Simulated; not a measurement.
# S on Ag(111): change of the work function, part 3 of 4

How does S on the fcc site change the work function of Ag(111) as the layer fills?

Plane-wave DFT, PBE, built-in PAW.

So far, work function, upper face (eV): step 2 (the clean slab) 4.47; step 3 (37 atoms, coverage 0.111 ML, cell 3x3) 5.07.

### Step 4. The covered slab, k-mesh 6×6×1, coverage 0.25 ML

System of this step: Ag16S (S/Ag(111)). The cell holds 17 atoms: 16 Ag and 1 S. Cell: a = 5.784 Å, b = 5.784 Å, c = 27.121 Å, α = 90.0°, β = 90.0°, γ = 60.0°. Vacuum lies along c.

Another coverage, to see how the dipoles act on each other as their distance changes.

input.yaml

```yaml
crystal:
  lattice:
    - [5.7841334702, 1.0e-10, 0.0]
    - [2.892066735, 5.0092065241, 0.0]
    - [0.0, 0.0, 27.1214984683]
  atoms:
    - { symbol: Ag, position: [0.0, 0.0, 0.3318400718] }
    - { symbol: Ag, position: [0.1666666667, 0.1666666667, 0.4189061535] }
    - { symbol: Ag, position: [0.3333333333, 0.3333333333, 0.506979474] }
    - { symbol: Ag, position: [0.0, 0.0, 0.5958830511] }
    - { symbol: Ag, position: [0.0, 0.5, 0.3318400718] }
    - { symbol: Ag, position: [0.1666666667, 0.6666666667, 0.4189061535] }
    - { symbol: Ag, position: [0.3333333333, 0.8333333333, 0.506979474] }
    - { symbol: Ag, position: [0.0, 0.5, 0.5958830511] }
    - { symbol: Ag, position: [0.5, 0.0, 0.3318400718] }
    - { symbol: Ag, position: [0.6666666667, 0.1666666667, 0.4189061535] }
    - { symbol: Ag, position: [0.8333333333, 0.3333333333, 0.506979474] }
    - { symbol: Ag, position: [0.5, 0.0, 0.5958830511] }
    - { symbol: Ag, position: [0.5, 0.5, 0.3318400718] }
    - { symbol: Ag, position: [0.6666666667, 0.6666666667, 0.4189061535] }
    - { symbol: Ag, position: [0.8333333333, 0.8333333333, 0.506979474] }
    - { symbol: Ag, position: [0.5, 0.5, 0.5958830511] }
    - { symbol: S, position: [0.1666666667, 0.1666666667, 0.6681599282] }
kpoints:
  mp_grid: { grid: [6, 6, 1] }
hamiltonian:
  xc: pbe
scf:
  occupations: { method: fermi_dirac, width: 0.1 }
  convergence: { dr2_threshold: 1.0e-08 }
efield:
  axis: 3
  dipole_correction: true
  ramp_position: 0.97
  ramp_width: 0.06
relax:
  f_tol: 0.02
  max_steps: 60
  constraints: [{ sites: [0, 1, 4, 5, 8, 9, 12, 13] }]
output:
  dos: { projected: true, e_range: [-8, 4] }
  write_potential: true
  write_density: true
  volumetric_format: npy
  elf: true
```

Started as:

```sh
dft run input.yaml --threads 4 --pin off --max-ram 16384MiB --backend cpu --events-out ev --progress --plain --runs-dir out
```

Numbers of over 12 decimals in the logs are rounded to 6 here.

What it wrote:

```text
[...]
Crystal: 17 atoms, lattice volume = 785.816 Å³
Basis set: ecut = 420 eV, 15415 PW (Γ), exchange–correlation on 80×80×384 points (8 copies of the dense FFT grid, shifted against one another)
Bands: 186, of which v1, the nominal top of the filled ones, is band 155 counted from 1 (154 counted from 0)
Symmetry: 6 space group operations
[...]
k-points: 7 of 36 (time reversal used)
[...]
SCF iter   1: F=—  HF=-122348.501061 eV  |F-HF|=—  |Δ(HF+E_count)|=         —  Δρ=2.17e-3  dr2=4.34e-1  ethr=1.77e-3  p=-0.237 e·Å  D=-5.46e-2 V/Å  ΔV_dip=1.48 eV  dr2_dipole=1.68e-1  V_vac-E_F(+/−)=5.82/4.34 eV  ⟨swp⟩=6.6  Hψ=5111  notcnv=0  defer=108
[...]
SCF iter   9: F=-122348.509281 eV  HF=-122348.509281 eV  |F-HF|=1.37e-8  |Δ(HF+E_count)|=   1.87e-8  Δρ=4.68e-7  dr2=1.83e-9  ethr=3.23e-12  p=-0.223 e·Å  D=-5.14e-2 V/Å  ΔV_dip=1.39 eV  dr2_dipole=4.43e-11  V_vac-E_F(+/−)=5.87/4.47 eV  ⟨swp⟩=17.1  Hψ=9908  notcnv=0
SCF 1 converged in 9 iterations: F = -122348.509281 eV  dr2 = 1.83e-9
[...]
relax step   1: F+E_penalty+E_count = -122348.50928091 eV  Δ(F+E_penalty+E_count) = +0.000e0 eV  max|allowed force component| = 1.375e0 eV/Å  Δτ_max = 0.0000 Å  (9 SCF iters, accepted)
[...]
SCF iter   9: F=-122348.679618 eV  HF=-122348.679618 eV  |F-HF|=5.59e-9  |Δ(HF+E_count)|=   2.14e-8  Δρ=4.03e-7  dr2=1.71e-9  ethr=3.23e-12  p=-0.181 e·Å  D=-4.18e-2 V/Å  ΔV_dip=1.13 eV  dr2_dipole=2.51e-12  V_vac-E_F(+/−)=5.61/4.47 eV  ⟨swp⟩=9.0  Hψ=7965  notcnv=0
SCF 2 converged in 9 iterations: F = -122348.679618 eV  dr2 = 1.71e-9
relax step   2: F+E_penalty+E_count = -122348.67961842 eV  Δ(F+E_penalty+E_count) = -1.703e-1 eV  max|allowed force component| = 2.730e-1 eV/Å  Δτ_max = 0.1938 Å  (9 SCF iters, accepted)
SCF iter   1: F=—  HF=-122348.695776 eV  |F-HF|=—  |Δ(HF+E_count)|=         —  Δρ=7.09e-4  dr2=9.52e-3  ethr=4.07e-5  p=-0.181 e·Å  D=-4.18e-2 V/Å  ΔV_dip=1.13 eV  dr2_dipole=3.20e-3  V_vac-E_F(+/−)=5.60/4.47 eV  ⟨swp⟩=3.0  Hψ=2421  notcnv=0  defer=128
[...]
SCF iter   8: F=-122348.695043 eV  HF=-122348.695043 eV  |F-HF|=5.82e-9  |Δ(HF+E_count)|=   3.37e-8  Δρ=3.90e-7  dr2=1.51e-9  ethr=3.23e-12  p=-0.176 e·Å  D=-4.06e-2 V/Å  ΔV_dip=1.10 eV  dr2_dipole=8.37e-11  V_vac-E_F(+/−)=5.57/4.47 eV  ⟨swp⟩=12.9  Hψ=8602  notcnv=0
SCF 3 converged in 8 iterations: F = -122348.695043 eV  dr2 = 1.51e-9
relax step   3: F+E_penalty+E_count = -122348.69504306 eV  Δ(F+E_penalty+E_count) = -1.542e-2 eV  max|allowed force component| = 6.725e-2 eV/Å  Δτ_max = 0.0385 Å  (8 SCF iters, accepted)
SCF iter   1: F=—  HF=-122348.695611 eV  |F-HF|=—  |Δ(HF+E_count)|=         —  Δρ=2.68e-4  dr2=9.97e-4  ethr=3.27e-6  p=-0.176 e·Å  D=-4.06e-2 V/Å  ΔV_dip=1.10 eV  dr2_dipole=2.35e-4  V_vac-E_F(+/−)=5.58/4.47 eV  ⟨swp⟩=3.0  Hψ=2309  notcnv=0  defer=128
[...]
SCF iter   7: F=-122348.696060 eV  HF=-122348.696060 eV  |F-HF|=1.02e-8  |Δ(HF+E_count)|=   3.94e-8  Δρ=3.85e-7  dr2=1.87e-9  ethr=3.23e-12  p=-0.178 e·Å  D=-4.11e-2 V/Å  ΔV_dip=1.11 eV  dr2_dipole=1.92e-11  V_vac-E_F(+/−)=5.59/4.47 eV  ⟨swp⟩=11.6  Hψ=8393  notcnv=0
SCF 4 converged in 7 iterations: F = -122348.696060 eV  dr2 = 1.87e-9
relax step   4: F+E_penalty+E_count = -122348.69606034 eV  Δ(F+E_penalty+E_count) = -1.017e-3 eV  max|allowed force component| = 1.461e-2 eV/Å  Δτ_max = 0.0110 Å  (7 SCF iters, accepted)
[...]
SCF converged after 7 iterations
Free energy (F): -122348.696060 eV
[...]
Internal energy: -122348.516212 eV  (E = F + TS)
E sigma→0 (E₀):  -122348.606136 eV
Entropy (-TS):   -0.179849 eV (-10.579 meV/atom)
Fermi energy:    3.015092 eV
Dipole field:    D = -0.041100 V/Å  (p = -0.178487 e·Å, saw-weighted, corrected)
Work function:   Φ+ = 5.5891 eV   Φ− = 4.4744 eV
[...]
--- Forces (eV/Å), atoms counted from 1 ---
  atom   1  Ag    -0.03274158    -0.01890336    -0.15164999
  atom   2  Ag     0.00000000     0.00000000     0.16764331
  atom   3  Ag    -0.00117616    -0.00067906     0.00307364
  atom   4  Ag    -0.00333095    -0.00192313    -0.00114024
  atom   5  Ag    -0.00000000     0.03780672    -0.15164999
  atom   6  Ag    -0.06003532     0.03466141     0.13000815
  atom   7  Ag    -0.00000000     0.00135812     0.00307364
  atom   8  Ag    -0.00000000     0.00384625    -0.00114024
  atom   9  Ag     0.03274158    -0.01890336    -0.15164999
  atom  10  Ag     0.00000000    -0.06932282     0.13000815
  atom  11  Ag     0.00117616    -0.00067906     0.00307364
  atom  12  Ag     0.00333095    -0.00192313    -0.00114024
  atom  13  Ag    -0.00000000     0.00000000    -0.10523243
  atom  14  Ag     0.06003532     0.03466141     0.13000815
  atom  15  Ag    -0.00000000     0.00000000     0.00430381
  atom  16  Ag     0.00000000     0.00000000    -0.01460682
  atom  17  S      0.00000000    -0.00000000     0.00702087
  max |Σ_I F_I| component: 3.42e-6 eV/Å
--- Band table (eV; the first three rows and the last of 7) ---
  k-point 0: bands = [... 151 lower, 2.4317, 3.2476, 3.2498, 3.2498, 3.6416, 3.9921, 3.9921, 4.1315, ... 27 higher]
  k-point 1: bands = [... 151 lower, 1.9252, 2.6005, 2.8827, 3.0171, 3.1129, 3.7230, 3.7548, 4.1746, ... 27 higher]
  k-point 2: bands = [... 151 lower, 1.7691, 2.1250, 2.7763, 2.8254, 3.1821, 3.4825, 3.7029, 4.0837, ... 27 higher]
  k-point 6: bands = [... 151 lower, 1.2523, 1.5320, 1.7708, 2.6982, 2.9157, 3.5337, 4.7545, 4.8555, ... 27 higher]
--- Relaxed structure (4 steps of the walk, 4 accepted, 0 SCFs on fresh bases) ---
  F+E_penalty+E_count = -122348.69606034 eV   max|allowed force component| = 1.461e-2 eV/Å
  atoms:
[...]
- { symbol: Ag, position: [0.166667, 0.166667, 0.418906] }
    - { symbol: Ag, position: [0.333180, 0.333180, 0.506909] }
    - { symbol: Ag, position: [-0.0046751, -0.0046751, 0.597249] }
    - { symbol: Ag, position: [0.0, 0.5, 0.3318400718] }
    - { symbol: Ag, position: [0.166667, 0.666667, 0.418906] }
    - { symbol: Ag, position: [0.333180, 0.833640, 0.506909] }
    - { symbol: Ag, position: [-0.0046751, 0.509350, 0.597249] }
    - { symbol: Ag, position: [0.5, -1.7959490103280128e-17, 0.3318400718] }
    - { symbol: Ag, position: [0.666667, 0.166667, 0.418906] }
    - { symbol: Ag, position: [0.833640, 0.333180, 0.506909] }
    - { symbol: Ag, position: [0.509350, -0.0046751, 0.597249] }
    - { symbol: Ag, position: [0.500000, 0.500000, 0.3318400718] }
    - { symbol: Ag, position: [0.666667, 0.666667, 0.418906] }
    - { symbol: Ag, position: [0.833333, 0.833333, 0.509715] }
    - { symbol: Ag, position: [0.500000, 0.500000, 0.594050] }
    - { symbol: S, position: [0.166667, 0.166667, 0.660870] }
```

Wall time 2.2 min (4 threads of Arm Neoverse V1, shared host); peak memory 3.3 GiB.

The steps of the relaxation:

| step | energy less that of the first step (eV) | largest force component (eV/Å) |
| --- | --- | --- |
| 1 | 0.0000 | 1.3750 |
| 2 | -0.1703 | 0.2730 |
| 3 | -0.1858 | 0.0673 |
| 4 | -0.1868 | 0.0146 |

Forces are held to the 6 operations that the run works with; a distortion that breaks them can't arise in this run.

The atoms that moved most (Å):

| atom | dx | dy | dz | length |
| --- | --- | --- | --- | --- |
| S17 | 0.000 | 0.000 | -0.198 | 0.198 |
| Ag15 | 0.000 | 0.000 | 0.074 | 0.074 |
| Ag8 | 0.000 | 0.047 | 0.037 | 0.060 |
| Ag4 | -0.041 | -0.023 | 0.037 | 0.060 |
| Ag12 | 0.041 | -0.023 | 0.037 | 0.060 |
| Ag16 | 0.000 | 0.000 | -0.050 | 0.050 |

Final coordinates:

```xyz
17
Lattice="5.7841 0.0000 0.0000 2.8921 5.0092 0.0000 0.0000 0.0000 27.1215" Properties=species:S:1:pos:R:3
Ag    0.0000    0.0000    9.0000
Ag    1.4460    0.8349   11.3614
Ag    2.8907    1.6690   13.7481
Ag   -0.0406   -0.0234   16.1983
Ag    1.4460    2.5046    9.0000
Ag    2.8921    3.3395   11.3614
Ag    4.3381    4.1759   13.7481
Ag    1.4460    2.5514   16.1983
Ag    2.8921    0.0000    9.0000
Ag    4.3381    0.8349   11.3614
Ag    5.7855    1.6690   13.7481
Ag    2.9326   -0.0234   16.1983
Ag    4.3381    2.5046    9.0000
Ag    5.7841    3.3395   11.3614
Ag    7.2302    4.1743   13.8242
Ag    4.3381    2.5046   16.1115
S     1.4460    0.8349   17.9238
```

Numbers from this step:

* energy at zero smearing: -122348.6061 eV
* work function, upper face: 5.589 eV
* work function, lower face: 4.474 eV
* dipole along the normal: -0.1785 e·Å
* step between the vacuum levels: 1.115 eV

The density of states has structure finer than the step of the table below, so its rows give means over 0.25 eV, whole bins alone (the curve runs from -8 to 1.98 eV). Peaks (eV: height): -4.810: 76.4, -4.600: 70.2, -4.480: 67.3, -3.970: 68.5, -3.880: 75.6, -3.250: 68.3, -3.040: 99.1.

The density of states by energy, zero at the Fermi level; means over each step:

energy (eV), density of states (states/eV a cell) and a bar:
```
    -7.50        0.0 
    -7.25        0.5 
    -7.00        1.2 #
    -6.75        1.3 #
    -6.50        1.6 #
    -6.25        5.5 ###
    -6.00       27.8 ##############
    -5.75       50.1 ##########################
    -5.50       43.8 ######################
    -5.25       32.5 #################
    -5.00       35.6 ##################
    -4.75       48.0 ########################
    -4.50       58.9 ##############################
    -4.25       48.7 #########################
    -4.00       50.9 ##########################
    -3.75       52.0 ###########################
    -3.50       55.7 ############################
    -3.25       49.9 #########################
    -3.00       58.9 ##############################
    -2.75       12.9 #######
    -2.50        5.4 ###
    -2.25        3.5 ##
    -2.00        5.5 ###
    -1.75        5.8 ###
    -1.50        8.6 ####
    -1.25        6.6 ###
    -1.00        3.6 ##
    -0.75        3.6 ##
    -0.50        6.4 ###
    -0.25        5.6 ###
     0.00        5.2 ###
     0.25        4.8 ##
     0.50        1.7 #
     0.75        8.5 ####
     1.00        2.9 #
     1.25        5.7 ###
     1.50        5.8 ###
     1.75        5.0 ###
```

Projected DOS per atom over height of the atomic layer and energy from the Fermi level. Layers: Ag4 Ag4 Ag4 Ag4 S from below.

Values in states/eV, 22 rows by 5 columns, each cell a mean:
```
0.14 0.17 0.19 0.14 0.16
0.19 0.18 0.19 0.20 0.38
0.28 0.20 0.18 0.27 0.43
0.12 0.11 0.09 0.12 0.28
0.25 0.27 0.20 0.18 0.57
0.30 0.24 0.27 0.19 0.91
0.20 0.14 0.15 0.15 0.93
0.31 0.29 0.22 0.47 2.82
0.18 0.20 0.30 0.37 1.09
0.20 0.15 0.18 0.27 0.53
1.67 1.68 1.64 1.07 0.26
4.03 3.54 3.44 3.23 0.49
3.91 2.56 3.16 3.60 0.49
3.70 2.48 2.61 3.45 0.54
3.42 3.64 3.45 3.35 0.76
2.19 2.30 2.61 2.84 0.79
2.68 3.34 2.91 2.70 0.42
0.96 2.81 2.51 1.53 0.44
0.08 0.24 0.22 0.10 0.04
0.04 0.13 0.11 0.02 0.01
0.01 0.04 0.03 0.01 0.00
0.00 0.00 0.00 0.00 0.00
```
Columns: height of the atomic layer (Å) from 9 to 17.9 (not evenly spaced); rows upwards: energy from the Fermi level (eV) from -7.96 to 1.95.

Valence density in the ca plane at fractional y = 0.167, with atoms of Ag and S within 0.2 Å of it. It is the smooth field of the valence electrons, not physical close to the nuclei.

Ten steps, logarithmic in the rise over the least value, from '0' (0 e/Å³) to '9' (17 e/Å³), each cell a mean:
```
43211121111244321124432111100000000000000000
43211122111244321124431100000000000000000000
32112344311223211122321000000000000000000000
11113688631111111111110000000000000000000000
11124899741111110111110000000000000000000000
11124799731111110111110000000000000000000000
22112566421122211112221000000000000000000000
43211233211234321123431100000000000000000000
43211111111244421124432111000000000000000000
43211233211234321123322222110000000000000000
22112566421122211112222343320000000000000000
11124799731111110011123433421000000000000000
11124899741111110001123423431000000000000000
11113688631111110011123444321000000000000000
32112344311223211122322333210000000000000000
```
Columns run along c (16.0 Å, from fractional 0.33 to 0.92 of the cell), rows up along a (5.8 Å). Atoms in or near the plane, at fractional coordinates: Ag at (0.42, 0.17), Ag at (0.42, 0.67), S at (0.66, 0.17).

ELF in the ca plane at fractional y = 0.167, with atoms of Ag and S within 0.2 Å of it. It is the smooth field of the valence electrons, not physical close to the nuclei.

Ten even steps from '0' (0.00) to '9' (0.90), each cell a mean:
```
33211111111233321123322467764210000000000000
33211111111233321123331223321000000000000000
22111333211222211122221111100000000000000000
22113566421111111111211100000000000000000000
22223688531221111111111100000000000000000000
22213677531221111111111100000000000000000000
22112455321122211112221100000000000000000000
32211222211233221123321112211000000000000000
43211111111234321123321245543100000000000000
32211222211233221122223688875310000000000000
22112455321222211111126889997520000000000000
22213677521222111111247734998631000000000000
22223688532222111111247512898631000000000000
22213566421221111111137867998521000000000000
22111333211222211122224799986410000000000000
```
Columns run along c (16.0 Å, from fractional 0.33 to 0.92 of the cell), rows up along a (5.8 Å). Atoms in or near the plane, at fractional coordinates: Ag at (0.42, 0.17), Ag at (0.42, 0.67), S at (0.66, 0.17).

Electrostatic potential energy in the ca plane at fractional y = 0.167, with atoms of Ag and S within 0.2 Å of it. With pseudopotentials it is smooth inside the atoms' cores, unlike the true potential.

Values in eV, 8 rows by 16 columns, each cell a mean:
```
 -8   4   2   4  -8  -5   0 -10   4   7   8   8   8   8   8   8
  0  -1 -18   0   0   2   3  -1   6   8   8   8   8   8   8   8
  5  -9 -31  -8   5   5   6   4   6   8   8   8   8   8   8   8
  0  -1 -19  -1   1   2   3  -1   6   8   8   8   8   8   8   8
 -8   4   2   4  -8  -4   0 -10   4   7   8   8   8   8   8   8
  0  -1 -18   0   0   1   4   0  -8 -10   7   8   8   8   8   8
  5  -9 -31  -8   5   5   6   4 -21 -25   6   8   8   8   8   8
  1  -1 -20  -1   1   2   4   0  -9 -11   7   8   8   8   8   8
```
Columns run along c (16.0 Å, from fractional 0.33 to 0.92 of the cell; values clipped at the 3rd and 97th percentile), rows up along a (5.8 Å). Atoms in or near the plane, at fractional coordinates: Ag at (0.42, 0.17), Ag at (0.42, 0.67), S at (0.66, 0.17).

The relaxation took 4 steps and lowered the energy by 0.19 eV; the largest force on the free atoms ends at 0.015 eV/Å.

By hand: a sheet of dipoles makes a step −p/(ε₀A) in the electron's potential. With e/ε₀ = 180.95 V·Å, p = -0.1785 e·Å and A = 28.97 Å², that is −180.95 × (-0.1785) / 28.97 = +1.115 eV, and the two vacuum levels of the run differ by +1.115 eV.

The covered face has 5.59 eV, +1.12 eV against the clean one; the bare back face has moved by +0.02 eV, a measure of how thin the slab is.

### Step 5. The covered slab, k-mesh 6×6×1, coverage 0.5 ML

System of this step: Ag8S (S/Ag(111)). The cell holds 18 atoms: 16 Ag and 2 S. Its edges and angles: a = 5.784 Å, b = 5.784 Å, c = 27.121 Å, α = 90.0°, β = 90.0°, γ = 60.0°. Vacuum lies along c.

Another coverage, to see how the dipoles act on each other as their distance changes.

input.yaml, as its differences from that of step 4:

```diff
@@ -23,2 +23,3 @@
     - { symbol: S, position: [0.1666666667, 0.1666666667, 0.6681599282] }
+    - { symbol: S, position: [0.6666666667, 0.1666666667, 0.6681599282] }
 kpoints:
```

What it wrote:

```text
[...]
Crystal: 18 atoms, lattice volume = 785.816 Å³
Basis set: ecut = 420 eV, 15415 PW (Γ), exchange–correlation on 80×80×384 points (8 copies of the dense FFT grid, shifted against one another)
Bands: 190, of which v1, the nominal top of the filled ones, is band 158 counted from 1 (157 counted from 0)
Symmetry: 4 space group operations
[...]
- { symbol: Ag, position: [0.500000, 0.500000, 0.331840] }
    - { symbol: Ag, position: [0.666667, 0.666667, 0.418906] }
    - { symbol: Ag, position: [0.833349, 0.833303, 0.508816] }
    - { symbol: Ag, position: [0.497615, 0.504770, 0.594934] }
    - { symbol: S, position: [0.152277, 0.195445, 0.665706] }
    - { symbol: S, position: [0.652277, 0.195445, 0.665706] }
[key lines of the parts left out:]
SCF converged after 6 iterations
Free energy (F): -123250.282185 eV
Fermi energy:    3.195947 eV
Dipole field:    D = -0.050909 V/Å  (p = -0.221082 e·Å, saw-weighted, corrected)
Work function:   Φ+ = 5.8509 eV   Φ− = 4.4702 eV
```

The job ended after 4.8 min (4 threads; peak memory 3.9 GiB).

(Part 3 of 4 ends here.)

[Logs are printed without paths, hosts, clocks, repeated set-up lines and the standing remarks that a program may print on its own settings, such as how far it seeks lower states.]

[Hosts, paths, dates, database ids (printed as entryN), source tags and the programs' standing remarks are cut or masked in the printed files.]

[Maps of the electrostatic potential energy from the program leave out the sawtooth potential of an applied field or a dipole correction, so their vacuum need not be flat; planar profiles and work functions include it.]

[The density of states shown here was stored with 400 of the rows of the run's finer table, so its peaks can read low, often by over a quarter, or be missed, and its means over a window can be off by a tenth or more.]
